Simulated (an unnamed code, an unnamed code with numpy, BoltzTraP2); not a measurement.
# MgZnTe2 (invented, CuAu-ordered zincblende type): electron mobility, acoustic against temperature, fitted and tested on a withheld row

System: MgZnTe2 (invented, CuAu-ordered zincblende type), 1 Mg, 1 Zn and 2 Te in the cell, space group P-4m2. Cell as run: a = 4.400, b = 4.400, c = 6.319 Å, angles 90.0, 90.0, 90.0°, 4 atoms. From the study “What limits the mobility in MgZnTe2 (invented, CuAu-ordered zincblende type)”.

Method: DFT PBEsol, scalar-relativistic, plane waves, PAW (unnamed code). Settings shared by all rows: cutoff 420 eV. The relaxation-time mobilities include in-scattering, computed again from the inputs after a first pass without it. The continuum model cannot tell whether a carrier traps itself on a few atoms, as holes do in many halides and oxides. Two models stand side by side: the polaron model dresses the carrier and counts polar modes alone, while the relaxation-time model keeps the bare mass and adds acoustic and impurity scattering, so their mobilities need not agree. Hellwarth's formula also reads low where kT is well under the phonon energy, by about 3kT/2ħω. These are closed-form models on parabolic, isotropic bands, good for trends.

Models at n = N_ionised = 1e16 cm^-3; no intervalley or optical deformation scattering.

Computed values, one withheld:

```csv
temperature (K),"electron mobility, acoustic (cm²/Vs)"
100,854000
150,466000
200,303000
300,165000
400,107000
500,?
700,46400
```

**Question.** Choose a law, fit it, and give the withheld electron mobility, acoustic (temperature = 500 K).

**Law.** Phonon-limited mobilities often follow a power of the temperature over a limited range, a straight line of ln μ against ln T. Only rows from 200 K up are used. In symbols, ln μ = c0 + c1 ln T, with electron mobility, acoustic in cm²/Vs.

**Fit.** Least squares on 4 rows: the means are 5.88617 for ln T and 11.7402 for ln μ; the sums about the means are Sxx = 0.832076 and Sxy = -1.24645. So c1 = Sxy/Sxx = -1.498 and c0 = 11.7402 − c1 × 5.88617 = 20.558.

```csv
temperature (K),ln T,ln μ,computed,fit,computed − fit
200,5.2983,12.6215,303000,302896.5,103.5
300,5.7038,12.0137,165000,165001.1,-1.1
400,5.9915,11.5806,107000,107230.2,-230.2
700,6.5511,10.7451,46400,46372.1,27.9
```

The exponent is c1 = -1.5, so μ goes as T^-1.5 over this range. This recovers the T^(−3/2) law that the deformation-potential formula has built in.

**Prediction.** At temperature = 500 K, ln T = 6.2146, the fit gives ln μ = 11.2485, so the law predicts 76766.9 cm²/Vs. The computed value is 76800 cm²/Vs, 33.1 above the prediction (under 0.1 % of it). The row lies between fitted rows, so this is an interpolation.

Wall times in the study that this comes from, which may hold more runs than are used here (PBEsol, MgZnTe2, 4 atoms), all on 2 threads of Intel Xeon Platinum 8259CL at 2.50GHz (Skylake/Cascade Lake), shared host:

| program | run | k-mesh | cutoff | dense mesh | runs | wall time |
| --- | --- | --- | --- | --- | --- | --- |
| unnamed code | SCF | 4×4×4 | 420 eV | – | 1 | 3.8 s |
| unnamed code | cell relaxation | 4×4×4 | 420 eV | – | 1 | 15 s |
| unnamed code | cell relaxation | 6×6×6 | 420 eV | – | 2 | 37 to 44 s each |
| unnamed code | SCF, dense-mesh levels and bands, from a saved state | 6×6×6 | 420 eV | 14×14×10 | 1 | 43 s |
| unnamed code | SCF and states at listed k-points, from a saved state | 6×6×6 | 420 eV | – | 3 | 10 to 41 s each |
| BoltzTraP2 | BoltzTraP2 interpolation and integration | – | – | 14×14×10 | 1 | 8 s |
| unnamed code | relaxation of atoms and states at listed k-points | 6×6×4 | 420 eV | – | 6 | 20 to 45 s each |
| unnamed code | DFPT phonons | 6×6×6 | 420 eV | – | 1 | 5 min |

[Launcher and loader lines and one remark on files are left out of these logs.]

[Logs are printed without paths, hosts, clocks, repeated set-up lines and the standing remarks that a program may print on its own settings, such as how far it seeks lower states.]

[Hosts, paths, dates, database ids (printed as entryN), source tags and the programs' standing remarks are cut or masked in the printed files.]
